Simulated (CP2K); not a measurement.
# Inner-shell spectrum of cyanamide, part 3 of 3

Where do the core excitations of cyanamide lie (C K and N K edges), and which settings decide that?

CP2K 2026.2; core excitations of cyanamide by linear-response TDDFT with core-valence separation.

So far. Step 7 (Another functional, C K edge): Against PBEh(45%) in aug-cc-pVTZ, the leading line moves by +1.96 eV, to 284.80 eV; the strength of C2's goes from 0.0577 to 0.0618. The next line of C2 over the strength cut lies 0.73 eV higher, against 0.81. Step 8 (Another functional, N K edge): Against PBEh(45%) in aug-cc-pVTZ, the leading lines move by -16.31 eV (N1, to 382.83) and -14.89 eV (N3, to 380.03); the strength of N1's goes from 0.0197 to 0.0041, so the two may not be the same state.

## (9) GW2X on another functional, C K edge

Level of this step: core excitations by linear-response TDDFT with core-valence separation, all-electron GAPW, BHandHLYP, GW2X correction of the core level (CP2K).

Changed: functional from PBEh(45%) to BHandHLYP and GW2X switched on. The orbitals of the earlier run with this functional and basis are copied in, so most of the SCF is skipped.

The input, run.inp:

```
&GLOBAL
  PROJECT mol
  RUN_TYPE ENERGY
  PRINT_LEVEL LOW
  PREFERRED_DIAG_LIBRARY SCALAPACK
&END GLOBAL
&FORCE_EVAL
  &DFT
    BASIS_SET_FILE_NAME EMSL_BASIS_SETS
    POTENTIAL_FILE_NAME POTENTIAL
    AUTO_BASIS RI_XAS MEDIUM
    CHARGE 0
    &MGRID
      CUTOFF 300
      REL_CUTOFF 50
      NGRIDS 5
    &END MGRID
    &QS
      METHOD GAPW
    &END QS
    &POISSON
      PERIODIC NONE
      PSOLVER WAVELET
    &END POISSON
    &SCF
      SCF_GUESS RESTART
      EPS_SCF 1.0E-07
      MAX_SCF 60
    &END SCF
    &XC
      &XC_FUNCTIONAL
        &HYB_GGA_XC_BHANDHLYP
        &END HYB_GGA_XC_BHANDHLYP
      &END XC_FUNCTIONAL
      &HF
        FRACTION 0.5
        &MEMORY
          MAX_MEMORY 3000
        &END MEMORY
      &END HF
    &END XC
    &XAS_TDP
      &DONOR_STATES
        DEFINE_EXCITED BY_INDEX
        ATOM_LIST 2
        STATE_TYPES 1s
        N_SEARCH 3
        LOCALIZE
      &END DONOR_STATES
      TAMM_DANCOFF T
      N_EXCITED 30
      GRID C 150 200
      &KERNEL
        RI_REGION 3
        &XC_FUNCTIONAL
          &HYB_GGA_XC_BHANDHLYP
          &END HYB_GGA_XC_BHANDHLYP
        &END XC_FUNCTIONAL
        &EXACT_EXCHANGE
          FRACTION 0.5
        &END EXACT_EXCHANGE
      &END KERNEL
      &GW2X
      &END GW2X
    &END XAS_TDP
    &LOCALIZE
    &END LOCALIZE
  &END DFT
  &SUBSYS
    &CELL
      ABC 12 12 12
      PERIODIC NONE
    &END CELL
    &TOPOLOGY
      &CENTER_COORDINATES
      &END CENTER_COORDINATES
    &END TOPOLOGY
    &COORD
      N    -0.583901    0.017523    0.187460
      C     0.757167   -0.033360    0.055258
      N     1.926329   -0.073152    0.005468
      H    -1.014959    0.892376   -0.102136
      H    -1.084637   -0.803387   -0.146049
    &END COORD
    &KIND N
      BASIS_SET aug-cc-pVTZ
      POTENTIAL ALL
    &END KIND
    &KIND C
      BASIS_SET aug-cc-pVTZ
      POTENTIAL ALL
    &END KIND
    &KIND H
      BASIS_SET aug-cc-pVTZ
      POTENTIAL ALL
    &END KIND
  &END SUBSYS
&END FORCE_EVAL
```

Run with:

```sh
> OMP_NUM_THREADS=2 cp2k.psmp -i run.inp -o run.out
```

Numbers of over 12 decimals in the logs are rounded to 6 here.

What it wrote:

```text
 [... SCF ...]
 Total energy:                                              -148.753580
 [...]
  # Start of calculations for donor state of type 1s for atom   2 of kind C
    The following localized MO(s) have been associated with the donor state(s)
    based on the overlap with the components of a minimal STO basis:
                                             Spin   MO index     overlap(sum)
                                                1          3          1.01018
[...]
4                        0.000001
      Final GW2X shift for this donor MO (eV):   2.878599
    Calculations done:
    First singlet XAS excitation energy (eV):                287.674577
    Ionization potentials for XPS (GW2X):                    293.026452
  !===========================================================================!
  !     End of TDDFPT driven X-rays absorption spectroscopy calculations      !
  !===========================================================================!
 ENERGY| Total FORCE_EVAL ( QS ) energy [hartree]           -147.957437
```

Wall time 19 s (2 threads of Arm Neoverse V2, shared host); peak memory 2 GiB; 32 s of CPU time.

The closing ENERGY line (-147.957 Ha) differs from the SCF total energy (-148.754 Ha); it is printed after the GW2X step and isn't used here.

Against PBEh(45%) in aug-cc-pVTZ, the leading line moves by +4.84 eV, to 287.68 eV. The next line of C2 over the strength cut lies 0.73 eV higher, against 0.81.

```csv
atom,GW2X shift (eV),core ionisation energy (eV),leading line (eV),term value (eV)
C2,2.88,293.03,287.68,5.35
```

## (10) Another functional, C K edge

Changed: functional from PBEh(45%) to PBE0.

The input, run.inp:

```
&GLOBAL
  PROJECT mol
  RUN_TYPE ENERGY
  PRINT_LEVEL LOW
  PREFERRED_DIAG_LIBRARY SCALAPACK
&END GLOBAL
&FORCE_EVAL
  &DFT
    BASIS_SET_FILE_NAME EMSL_BASIS_SETS
    POTENTIAL_FILE_NAME POTENTIAL
    AUTO_BASIS RI_XAS MEDIUM
    CHARGE 0
    &MGRID
      CUTOFF 300
      REL_CUTOFF 50
      NGRIDS 5
    &END MGRID
    &QS
      METHOD GAPW
    &END QS
    &POISSON
      PERIODIC NONE
      PSOLVER WAVELET
    &END POISSON
    &SCF
      SCF_GUESS ATOMIC
      EPS_SCF 1.0E-07
      MAX_SCF 60
    &END SCF
    &XC
      &XC_FUNCTIONAL
        &HYB_GGA_XC_PBEH
        &END HYB_GGA_XC_PBEH
      &END XC_FUNCTIONAL
      &HF
        FRACTION 0.25
        &MEMORY
          MAX_MEMORY 3000
        &END MEMORY
      &END HF
    &END XC
    &XAS_TDP
      &DONOR_STATES
        DEFINE_EXCITED BY_INDEX
        ATOM_LIST 2
        STATE_TYPES 1s
        N_SEARCH 3
        LOCALIZE
      &END DONOR_STATES
      TAMM_DANCOFF T
      N_EXCITED 30
      GRID C 150 200
      &KERNEL
        RI_REGION 3
        &XC_FUNCTIONAL
          &HYB_GGA_XC_PBEH
          &END HYB_GGA_XC_PBEH
        &END XC_FUNCTIONAL
        &EXACT_EXCHANGE
          FRACTION 0.25
        &END EXACT_EXCHANGE
      &END KERNEL
    &END XAS_TDP
    &LOCALIZE
    &END LOCALIZE
  &END DFT
  &SUBSYS
    &CELL
      ABC 12 12 12
      PERIODIC NONE
    &END CELL
    &TOPOLOGY
      &CENTER_COORDINATES
      &END CENTER_COORDINATES
    &END TOPOLOGY
    &COORD
      N    -0.583901    0.017523    0.187460
      C     0.757167   -0.033360    0.055258
      N     1.926329   -0.073152    0.005468
      H    -1.014959    0.892376   -0.102136
      H    -1.084637   -0.803387   -0.146049
    &END COORD
    &KIND N
      BASIS_SET aug-cc-pVTZ
      POTENTIAL ALL
    &END KIND
    &KIND C
      BASIS_SET aug-cc-pVTZ
      POTENTIAL ALL
    &END KIND
    &KIND H
      BASIS_SET aug-cc-pVTZ
      POTENTIAL ALL
    &END KIND
  &END SUBSYS
&END FORCE_EVAL
```

What it wrote:

```text
 [... SCF ...]
 Total energy:                                              -148.669262
 [...]
  # Start of calculations for donor state of type 1s for atom   2 of kind C
    The following localized MO(s) have been associated with the donor state(s)
    based on the overlap with the components of a minimal STO basis:
                                             Spin   MO index     overlap(sum)
                                                1          3          1.01405
    The next best overlap for spin 1 is 0.00000 for MO with index    1
    Mulliken population analysis retricted to the associated MO(s) yields:
                                                  Spin  MO index     charge
                                                     1         3      1.016
    Calculations done:
    First singlet XAS excitation energy (eV):                277.527803
  !===========================================================================!
  !     End of TDDFPT driven X-rays absorption spectroscopy calculations      !
  !===========================================================================!
 ENERGY| Total FORCE_EVAL ( QS ) energy [hartree]           -148.669262
```

The job ended after 53 s (2 threads; peak memory 1.9 GiB; 91 s of CPU time).

Against PBEh(45%) in aug-cc-pVTZ, the leading line moves by -5.31 eV, to 277.53 eV; the strength of C2's goes from 0.0577 to 0.0441. The next line of C2 over the strength cut lies 0.45 eV higher, against 0.81.

## (11) The C K edge level by level

```csv
level,exact exchange (%),C2 (eV)
PBE0,25,277.53
PBEh(45%),45,282.84
BHandHLYP,50,284.80
PBEh(45%) + GW2X,45,288.19
BHandHLYP + GW2X,50,287.68
```

Leading lines.

## (12) The N K edge level by level

```csv
level,exact exchange (%),N1 (eV),N3 (eV)
PBE,0,382.83*,380.03
PBEh(45%),45,399.14*,394.92
PBEh(45%) + GW2X,45,403.43*,398.63
```

Leading lines; a star marks one with a weaker line over the strength cut below it.

## (13) Summary of results

```
C 1s ionisation energy, PBEh(45%) + GW2X  : C2 293.05 eV
N 1s ionisation energy, PBEh(45%) + GW2X  : N1 406.36 and N3 403.81 eV
C K edge, leading lines, PBEh(45%) + GW2X : C2 288.19 eV
N K edge, leading lines, PBEh(45%) + GW2X : N1 403.43 eV and N3 398.63 eV
```

With GW2X the ionisation energy of C2 follows the functional less (293.05 and 293.03 eV) than the term value does (4.86 and 5.35 eV). At the C K edge the leading line of C2 moves from 277.5 eV (PBE0) to 284.8 eV (BHandHLYP); with GW2X it lies at 288.2 eV (PBEh(45%)) and 287.7 eV (BHandHLYP). At PBEh(45%) + GW2X the leading lines run from N3 (bonded to C) to N1 (bonded to C and 2 H) over 4.80 eV. Lines are vertical, at one geometry, with no vibrational structure. GW2X ionisation energies and lines can be off by 1 to 2 eV either way, and a good line position may hide errors that cancel. These values hold no scalar relativity, about 0.1 eV for C 1s. Rydberg lines, and the discretised continuum above threshold, depend on the basis and the box.

[Banner, clock and machine lines of the logs are left out without a mark of their own.]

[Logs are printed without paths, hosts, clocks, repeated set-up lines and the standing remarks that a program may print on its own settings, such as how far it seeks lower states.]

[Hosts, paths, dates, database ids (printed as entryN), source tags and the programs' standing remarks are cut or masked in the printed files.]
